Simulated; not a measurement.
**Is TiNi2 in the AlB2 type a stable metal?**

The plan: relax TiNi2 in the AlB2 type, check its phonons, and, if the lattice is stable, compute its Eliashberg function and ρ(T).

Main program and level: unnamed code; DFT PBEsol, scalar-relativistic, plane waves, PAW; PAW set soft_1.

This is a report of a sequence of runs, with most program output left out.

The structure was built from a prototype and need not be the compound's stable phase.

### 1. The starting structure

Symmetry: P6/mmm, No. 191, hexagonal system. The conventional cell has a = 3.514 Å, b = 3.514 Å, c = 3.690 Å, α = 90.00°, β = 90.00°, γ = 120.00°. Nearest to Ti lie 12 Ni at 2.74 Å. Nearest to Ni lie 3 Ni at 2.03 Å and 6 Ti at 2.74 Å. Farther neighbours are not listed.

### 2. Rough relaxation

Large forces or a large pressure at the start call for a first relaxation with loose thresholds.

File input.yaml:

```yaml
crystal:
  lattice:
    - [3.51409, 0.0, 0.0]
    - [-1.75704, 3.04329, 0.0]
    - [0.0, 0.0, 3.68979]
  atoms:
    - { symbol: Ti, position: [0.0, 0.0, 0.0] }
    - { symbol: Ni, position: [0.33333333, 0.66666667, 0.5], spin: 0.19 }
    - { symbol: Ni, position: [0.66666667, 0.33333333, 0.5], spin: 0.19 }
kpoints:
  mp_grid: { grid: [6, 6, 6] }
hamiltonian:
  xc: pbesol
  pseudopotentials: { kind: paw, paw: { folder: soft_1 }, xc_functional: pbe }
scf:
  occupations: { method: gaussian, width: 0.1 }
output:
  forces: true
  stress: true
  eigenvalues: true
  populations: true
magnetization:
  spin_polarized: true
relax:
  adjacent_minimum: "off"
  f_tol: 0.05
  max_steps: 80
  cell: { stress_tol: 0.5 }
```

Launch:

```bash
$ dft run input.yaml --threads 4 --pin off --max-ram 12288MiB --backend cpu --events-out ev --progress --plain --runs-dir out
```

The job ended after 30 s (4 threads of Arm Neoverse V1, shared host; peak memory 0.42 GiB; 1.8 min of CPU time).

Step by step:

```csv
step,energy less that of the first step (eV),largest force component (eV/Å),pressure (GPa),volume (Å³)
1,0.0000,0.0000,11.86,39.46
2,-0.5118,0.0000,2.63,40.20
3,-0.8107,0.0000,1.04,39.60
4,-1.0209,0.0000,0.85,38.75
5,-1.2048,0.0000,0.89,37.85
6,-1.3355,0.0000,1.27,36.90
7,-1.4556,0.0000,0.98,35.97
8,-1.4352,0.0000,3.03,34.88
9,-1.4695,0.0000,-4.11,36.48
10,-1.4804,0.0000,0.44,35.53
11,-1.4815,0.0000,0.00,35.67
12*,-1.5481,0.0000,3.20,35.67
13,-1.5589,0.0000,0.76,36.03
14,-1.5594,0.0000,0.04,36.15
15*,-1.5596,0.0000,0.04,36.15
```

Relaxation steps marked * repeat the geometry before them on a plane-wave basis chosen anew for their cell, so energy and pressure can jump there. Relaxation step 8 was tried and not accepted.

Forces are held to the 24 operations that the run works with; a distortion that breaks them can't arise in this run.

```
     cell as run  before  after   change
           a (Å)   3.514  4.079  +16.1 %
           b (Å)   3.514  4.079  +16.1 %
           c (Å)   3.690  2.510  -32.0 %
volume (Å³/atom)   13.15  12.05   -8.4 %
```

The relaxed structure:

```cif
data_structure
_symmetry_space_group_name_H-M 'P 1'
_symmetry_Int_Tables_number 1
_cell_length_a 4.0786
_cell_length_b 4.0786
_cell_length_c 2.5097
_cell_angle_alpha 90.000
_cell_angle_beta 90.000
_cell_angle_gamma 120.000
_cell_volume 36.15
loop_
_atom_site_label
_atom_site_type_symbol
_atom_site_fract_x
_atom_site_fract_y
_atom_site_fract_z
_atom_site_occupancy
Ti1 Ti 0.00000 0.00000 0.00000 1
Ni2 Ni 0.33333 0.66667 0.50000 1
Ni3 Ni 0.66667 0.33333 0.50000 1
```

This step gave:

```
pressure          : 0.03566 GPa
volume per atom   : 12.05 Å³/atom
metallic on mesh  : yes
gap on the k-mesh : 0 eV
```

The largest force is now zero by symmetry and the largest stress component 0.079 GPa.

### 3. Relaxing cell and atoms

Lattice constant and positions set the bands and the force constants, so the cell is relaxed first.

input.yaml, the sections that differ from step 2:

```yaml
crystal:
  lattice:
    - [4.0785629949, -3.3505e-06, 0.0]
    - [-2.0392785959, 3.5321408397, 0.0]
    - [0.0, 0.0, 2.5096725556]
  atoms:
    - { symbol: Ti, position: [0.0, 0.0, 0.0] }
    - { symbol: Ni, position: [0.3333333333, 0.6666666667, 0.5] }
    - { symbol: Ni, position: [0.6666666667, 0.3333333333, 0.5] }
kpoints:
  mp_grid: { grid: [9, 9, 12] }
output:
  forces: true
  stress: true
  eigenvalues: true
relax:
  adjacent_minimum: "off"
  f_tol: 0.005
  max_steps: 80
  cell: { stress_tol: 0.05 }
# hamiltonian, scf: as in step 2
# magnetization: removed
```

The job ended after 8.5 s (4 threads; peak memory 0.49 GiB; 31 s of CPU time).

Step by step:

```
step  energy less that of the first step (eV)  largest force component (eV/Å)  pressure (GPa)  volume (Å³)
   1                                   0.0000                          0.0000            0.47        36.15
   2                                  -0.0025                          0.0000            0.21        36.24
   3                                  -0.0049                          0.0000            0.22        36.31
   4                                  -0.0049                          0.0000           -0.07        36.37
   5                                  -0.0049                          0.0000            0.00        36.35
   6                                  -0.0050                          0.0000            0.00        36.35
```

The log counts 1 steps on a newly chosen plane-wave basis, not all of them marked here; energy and pressure can jump at such steps.

```
conventional cell, symmetrised  before  after  change
                         a (Å)   4.079  4.058  -0.5 %
                         b (Å)   4.079  4.058  -0.5 %
                         c (Å)   2.510  2.549  +1.5 %
              volume (Å³/atom)   12.05  12.12  +0.5 %
```

Final coordinates:

```
Ti Ni
1.0
     4.05848    0.00000    0.00000
    -2.02924    3.51475    0.00000
     0.00000    0.00000    2.54850
Ti Ni
1 2
Direct
  0.00000 0.00000 0.00000
  0.33333 0.66667 0.50000
  0.66667 0.33333 0.50000
```

Numbers from this step:

| Item | Value |
| --- | --- |
| pressure | 1.37e-4 GPa |
| volume per atom | 12.12 Å³/atom |

The largest force is now zero by symmetry and the largest stress component 2.3e-4 GPa.

### 4. Relaxing tightly for phonons

No force is left; the cell is relaxed once more with another smearing and tight thresholds.

input.yaml, the sections that differ from step 3:

```yaml
crystal:
  lattice:
    - [4.0584839332, -3.334e-06, 0.0]
    - [-2.0292390793, 3.514751854, 0.0]
    - [0.0, 0.0, 2.5485023174]
  atoms:
    - { symbol: Ti, position: [0.0, 0.0, 0.0] }
    - { symbol: Ni, position: [0.3333333333, 0.6666666667, 0.5] }
    - { symbol: Ni, position: [0.6666666667, 0.3333333333, 0.5] }
scf:
  occupations: { method: methfessel_paxton, width: 0.2 }
relax:
  adjacent_minimum: "off"
  f_tol: 0.001
  max_steps: 60
  cell: { stress_tol: 0.01 }
# kpoints, hamiltonian, output: as in step 3
```

Elapsed: 6.9 s, on 4 threads; peak memory 0.49 GiB.

The steps of the relaxation:

```
step  energy less that of the first step (eV)  largest force component (eV/Å)  pressure (GPa)  volume (Å³)
   1                                   0.0000                          0.0000           -0.05        36.35
   2                                   0.0000                          0.0000           -0.02        36.34
   3                                   0.0000                          0.0000           -0.01        36.34
   4                                   0.0000                          0.0000            0.00        36.34
   5                                   0.0000                          0.0000            0.00        36.34
```

The log counts 1 steps on a newly chosen plane-wave basis, not all of them marked here; energy and pressure can jump at such steps.

```
conventional cell, symmetrised  before  after  change
                         a (Å)   4.058  4.060  +0.0 %
                         b (Å)   4.058  4.060  +0.0 %
                         c (Å)   2.549  2.546  -0.1 %
              volume (Å³/atom)   12.12  12.11  -0.0 %
```

The relaxed structure:

```cif
data_structure
_symmetry_space_group_name_H-M 'P 1'
_symmetry_Int_Tables_number 1
_cell_length_a 4.0596
_cell_length_b 4.0596
_cell_length_c 2.5458
_cell_angle_alpha 90.000
_cell_angle_beta 90.000
_cell_angle_gamma 120.000
_cell_volume 36.34
loop_
_atom_site_label
_atom_site_type_symbol
_atom_site_fract_x
_atom_site_fract_y
_atom_site_fract_z
_atom_site_occupancy
Ti1 Ti 0.00000 0.00000 0.00000 1
Ni2 Ni 0.33333 0.66667 0.50000 1
Ni3 Ni 0.66667 0.33333 0.50000 1
```

This step gave:

* pressure: 0.001263 GPa
* volume per atom: 12.11 Å³/atom

The largest force is now zero by symmetry and the largest stress component 0.0013 GPa, small enough for phonons.

### 5. Lattice stability: q 2×2×2, k 4×4×6

Before any scattering is computed, the phonons show whether the structure is a minimum.

File input.yaml:

```yaml
crystal:
  lattice:
    - [4.0596299084, -3.3349e-06, 0.0]
    - [-2.0298120661, 3.5157442981, 0.0]
    - [0.0, 0.0, 2.5458303464]
  atoms:
    - { symbol: Ti, position: [0.0, 0.0, 0.0] }
    - { symbol: Ni, position: [0.3333333333, 0.6666666667, 0.5] }
    - { symbol: Ni, position: [0.6666666667, 0.3333333333, 0.5] }
kpoints:
  mp_grid: { grid: [4, 4, 6] }
hamiltonian:
  xc: pbesol
  pseudopotentials: { kind: paw, paw: { folder: soft_1 }, xc_functional: pbe }
scf:
  occupations: { method: methfessel_paxton, width: 0.2 }
output:
  eigenvalues: true
phonons:
  method: dfpt
  qmesh: [2, 2, 2]
  temperatures: { t_max: 1000, t_step: 50 }
  qpath:
    path:
      - [[0.0, 0.0, 0.0], [0.5, 0.0, 0.0], [0.33333333, 0.33333333, 0.0], [0.0, 0.0, 0.0], [0.0, 0.0, 0.5], [0.5, 0.0, 0.5], [0.33333333, 0.33333333, 0.5], [0.0, 0.0, 0.5]]
      - [[0.5, 0.0, 0.5], [0.5, 0.0, 0.0]]
      - [[0.33333333, 0.33333333, 0.5], [0.33333333, 0.33333333, 0.0]]
    npoints: 10
```

Elapsed: 31 s, on 4 threads; peak memory 0.59 GiB; 1.9 min of CPU time.

This step gave:

- share of imaginary modes in the plain interpolation between solved wavevectors: 0.0238
- highest frequency, solved or plainly interpolated: 360.8 cm⁻¹

Solved on the 2×2×2 mesh alone; all other wavevectors are interpolated. The phonon branches at the labelled points (cm⁻¹):

| point | branch 1 | branch 2 | branch 3 | branch 4 | branch 5 | branch 6 | branch 7 | branch 8 | branch 9 |
| --- | --- | --- | --- | --- | --- | --- | --- | --- | --- |
| Γ | -67 | 0 | 0 | 0 | 187 | 245 | 245 | 287 | 287 |
| halfway | -56 | 41 | 63 | 128 | 183 | 207 | 208 | 285 | 303 |
| M | -44 | 66 | 109 | 161 | 163 | 176 | 221 | 251 | 312 |
| halfway | -24 | 61 | 95 | 161 | 165 | 174 | 229 | 256 | 305 |
| K | 44 | 44 | 85 | 161 | 161 | 172 | 250 | 250 | 298 |
| halfway | -50 | 44 | 68 | 147 | 181 | 194 | 203 | 285 | 302 |
| Γ | -67 | 0 | 0 | 0 | 187 | 245 | 245 | 287 | 287 |
| halfway | 57 | 57 | 90 | 154 | 217 | 217 | 266 | 283 | 283 |
| A | 111 | 111 | 144 | 168 | 168 | 207 | 278 | 278 | 333 |
| halfway | 96 | 98 | 127 | 161 | 163 | 224 | 262 | 285 | 345 |
| L | -64 | 86 | 144 | 158 | 178 | 226 | 243 | 290 | 356 |
| halfway | -40 | 48 | 124 | 172 | 198 | 223 | 234 | 290 | 359 |
| H | -28 | 70 | 70 | 208 | 208 | 214 | 214 | 289 | 361 |
| halfway | 85 | 87 | 140 | 140 | 179 | 224 | 257 | 286 | 348 |
| A | 111 | 111 | 144 | 168 | 168 | 207 | 278 | 278 | 333 |
| jump to L | -64 | 86 | 144 | 158 | 178 | 226 | 243 | 290 | 356 |
| halfway | 70 | 98 | 124 | 158 | 160 | 209 | 242 | 284 | 301 |
| M | -44 | 66 | 109 | 161 | 163 | 176 | 221 | 251 | 312 |
| jump to H | -28 | 70 | 70 | 208 | 208 | 214 | 214 | 289 | 361 |
| halfway | 57 | 86 | 86 | 177 | 177 | 231 | 231 | 271 | 305 |
| K | 44 | 44 | 85 | 161 | 161 | 172 | 250 | 250 | 298 |

Among the solved wavevectors the lowest mode, translations apart, is -67.3 cm⁻¹, imaginary.

### 6. Phonons by linear response: q 3×3×3, k 6×6×9

An imaginary mode on so few k-points may come from the sampling, so the phonons are repeated with another q and k mesh.

input.yaml, as its differences from that of step 5:

```diff
@@ -10,3 +10,3 @@
 kpoints:
-  mp_grid: { grid: [4, 4, 6] }
+  mp_grid: { grid: [6, 6, 9] }
 hamiltonian:
@@ -20,3 +20,3 @@
   method: dfpt
-  qmesh: [2, 2, 2]
+  qmesh: [3, 3, 3]
   temperatures: { t_max: 1000, t_step: 50 }
```

Wall time 3.4 min (4 threads); peak memory 1.3 GiB.

This step gave:

```
share of imaginary modes in the plain interpolation between solved wavevectors : 0.1564
highest frequency, solved or plainly interpolated                              : 342.3 cm⁻¹
```

Solved on the 3×3×3 mesh alone; all other wavevectors are interpolated. The phonon branches at the labelled points (cm⁻¹):

```
    point  branch 1  branch 2  branch 3  branch 4  branch 5  branch 6  branch 7  branch 8  branch 9
        Γ       -92         0         0         0       159       198       198       263       263
  halfway       -74        -5        35       125       161       162       173       256       280
        M       -54        30        85       105       123       163       192       238       294
  halfway       -48        18        59       102       108       165       210       244       287
        K       -32       -32        37        91        91       168       238       238       280
  halfway       -69         6        23       142       158       158       162       261       278
        Γ       -92         0         0         0       159       198       198       263       263
  halfway       -49       -49        65       153       159       159       249       261       261
        A       -58       -58       101       101       130       204       259       259       322
  halfway       -60        63        79        91       150       204       245       274       323
        L      -117        50        64       109       167       209       225       285       332
  halfway      -128       -87       -55       156       182       206       223       280       337
        H      -133      -133       -79       197       197       200       200       278       342
  halfway       -64         4        50       110       161       204       245       273       325
        A       -58       -58       101       101       130       204       259       259       322
jump to L      -117        50        64       109       167       209       225       285       332
  halfway       -68        75       102       114       130       181       216       274       287
        M       -54        30        85       105       123       163       192       238       294
jump to H      -133      -133       -79       197       197       200       200       278       342
  halfway       -81       -81       -50       150       150       216       216       256       292
        K       -32       -32        37        91        91       168       238       238       280
```

Lowest modes at the softest wavevector of the mesh. The modes at q = (-0.333, -0.333, -0.333) (shares of kinetic energy by element, %) (negative means imaginary):

```
mode  frequency (cm⁻¹)  Ti %  Ni %
   1            -107.8    77    23
   2            -107.8    77    23
   3             -66.2     0   100
   4             173.7    15    85
   5             173.7    15    85
   6             208.4     8    92
```

Displacements in mode 2 (-107.8 cm⁻¹), the largest set to 1, in the home cell (x, y, z of the real part, then of the imaginary part):
```
Ti1  1.00  0.00  0.00  0.00  0.00  0.00
Ni2 -0.04  0.06  0.17  0.06  0.04 -0.29
Ni3 -0.04  0.06  0.17 -0.06 -0.04  0.29
```

Displacements in mode 4 (173.7 cm⁻¹), the largest set to 1, in the home cell (x, y, z of the real part, then of the imaginary part):
```
Ti1  0.00  0.00  0.00  0.71  0.00  0.00
Ni2 -0.26 -0.15 -0.87 -0.15  0.26 -0.50
Ni3  0.26  0.15  0.87 -0.15  0.26 -0.50
```

The modes has structure finer than the step of the table below, so its rows give means over 20 cm⁻¹, whole bins alone (the curve runs from -144 to 362 cm⁻¹). Peaks (cm⁻¹: height): Ni -45.7: 0.0140, 52.9: 0.0178, 122.9: 0.0276, 202.5: 0.0204, 256.6: 0.0293, 282.0: 0.0443; Ti -42.5: 0.00775, 43.4: 0.00704, 122.9: 0.0113, 164.3: 0.0205, 221.6: 0.00748, 320.2: 0.0101.

Phonopy on the run's constants, 17x17x21 mesh, Gaussian sigma 3.6 cm⁻¹. Table of modes by wavenumber; means over each step; values in 1/cm⁻¹/cell:

```csv
wavenumber (cm⁻¹),Ni,Ti
-120,8.8e-4,0.00361
-100,0.00152,0.00481
-80,0.00449,0.00496
-60,0.00988,0.00553
-40,0.0128,0.00721
-20,0.00833,0.00413
0,0.00276,0.00109
20,0.0109,0.00393
40,0.0158,0.00608
60,0.0151,0.00529
80,0.00991,0.00323
100,0.0142,0.00494
120,0.0242,0.0100
140,0.0200,0.00790
160,0.0174,0.0161
180,0.0165,0.0143
200,0.0170,0.00926
220,0.0114,0.00572
240,0.0186,0.00434
260,0.0258,0.00516
280,0.0351,0.00517
300,0.00559,0.00535
320,0.00133,0.00865
340,4.2e-4,0.00282
```

No LO-TO term; unit eigenvectors of the mass-weighted matrix. Modes at Γ, with each element's share of the kinetic energy (negative means imaginary):

| mode | frequency (cm⁻¹) | symmetry | Ti % | Ni % |
| --- | --- | --- | --- | --- |
| 1 | -91.9 | B1g | 0 | 100 |
| 2 | 0.0 | unnamed | 29 | 71 |
| 3 | 0.0 | unnamed | 29 | 71 |
| 4 | 0.0 | unnamed | 29 | 71 |
| 5 | 159.2 | A2u | 71 | 29 |
| 6 | 198.0 | E1u | 71 | 29 |
| 7 | 198.0 | E1u | 71 | 29 |
| 8 | 263.3 | E2g | 0 | 100 |
| 9 | 263.3 | E2g | 0 | 100 |

Displacements in mode 1 (-91.9 cm⁻¹), the largest set to 1:
```
Ti1  0.00  0.00  0.00
Ni2  0.00  0.00  1.00
Ni3  0.00  0.00 -1.00
```

Displacements in mode 9 (263.3 cm⁻¹), the largest set to 1:
```
Ti1  0.00  0.00  0.00
Ni2  1.00  0.35  0.00
Ni3 -1.00 -0.35  0.00
```

Among the solved wavevectors the lowest mode, translations apart, is -108 cm⁻¹, imaginary.

### 7. Lattice stability: Fermi–Dirac smearing of 0.3 eV

The phonons are repeated on the same meshes with a wide Fermi–Dirac smearing, to see whether the soft mode comes from sharp features of the Fermi surface.

input.yaml, as its differences from that of step 6:

```diff
@@ -15,3 +15,3 @@
 scf:
-  occupations: { method: methfessel_paxton, width: 0.2 }
+  occupations: { method: fermi_dirac, width: 0.3 }
 output:
```

Run time: 3.5 min. Hardware: 4 threads; peak memory 1.4 GiB.

Numbers from this step:

```
share of imaginary modes in the plain interpolation between solved wavevectors : 0.0065
highest frequency, solved or plainly interpolated                              : 337.8 cm⁻¹
```

Solved on the 3×3×3 mesh alone; all other wavevectors are interpolated. Phonon branches along the path, in cm⁻¹:

```csv
point,branch 1,branch 2,branch 3,branch 4,branch 5,branch 6,branch 7,branch 8,branch 9
Γ,-19,0,0,0,184,228,228,276,276
halfway,31,46,63,137,179,187,198,274,291
M,42,72,117,141,150,172,215,250,301
halfway,52,70,112,137,139,171,227,255,296
K,65,65,110,128,128,169,249,249,290
halfway,43,47,68,157,177,180,185,276,290
Γ,-19,0,0,0,184,228,228,276,276
halfway,54,54,124,154,202,202,243,273,273
A,124,124,143,143,176,201,270,270,303
halfway,93,118,137,153,181,218,258,278,316
L,-52,113,156,172,185,230,230,286,330
halfway,-36,100,118,188,205,227,230,278,334
H,60,60,91,216,216,220,220,272,338
halfway,87,112,136,146,192,220,257,275,321
A,124,124,143,143,176,201,270,270,303
jump to L,-52,113,156,172,185,230,230,286,330
halfway,50,115,137,155,169,211,221,278,293
M,42,72,117,141,150,172,215,250,301
jump to H,60,60,91,216,216,220,220,272,338
halfway,69,69,101,173,173,236,236,245,301
K,65,65,110,128,128,169,249,249,290
```

Among the solved wavevectors the lowest mode, translations apart, is -18.8 cm⁻¹, imaginary.

### 8. Summary of results

| Item | Value |
| --- | --- |
| phonon run of the rows without a label of their own | PBEsol, q 3×3×3, k 6×6×9 |
| softest mode on the q mesh | -108 cm⁻¹ at q = (-0.333, -0.333, -0.333) |
| highest frequency, solved or plainly interpolated | 342 cm⁻¹ |

What this shows: The lattice is dynamically unstable at this level: a mode at q = (-0.333, -0.333, -0.333) is imaginary, 108i cm⁻¹, so no harmonic coupling constant or resistivity is defined for this structure. These meshes are coarse, and single modes of a metal can move by tens of cm⁻¹ with the k mesh. The phonon runs are not spin-polarised. The PAW files were made for PBE; under other functionals the run regenerates their frozen core. The structure was built by hand as an ordered model, and its stability against other phases was not tested.

[Logs are printed without paths, hosts, clocks, repeated set-up lines and the standing remarks that a program may print on its own settings, such as how far it seeks lower states.]

[Hosts, paths, dates, database ids (printed as entryN), source tags and the programs' standing remarks are cut or masked in the printed files.]
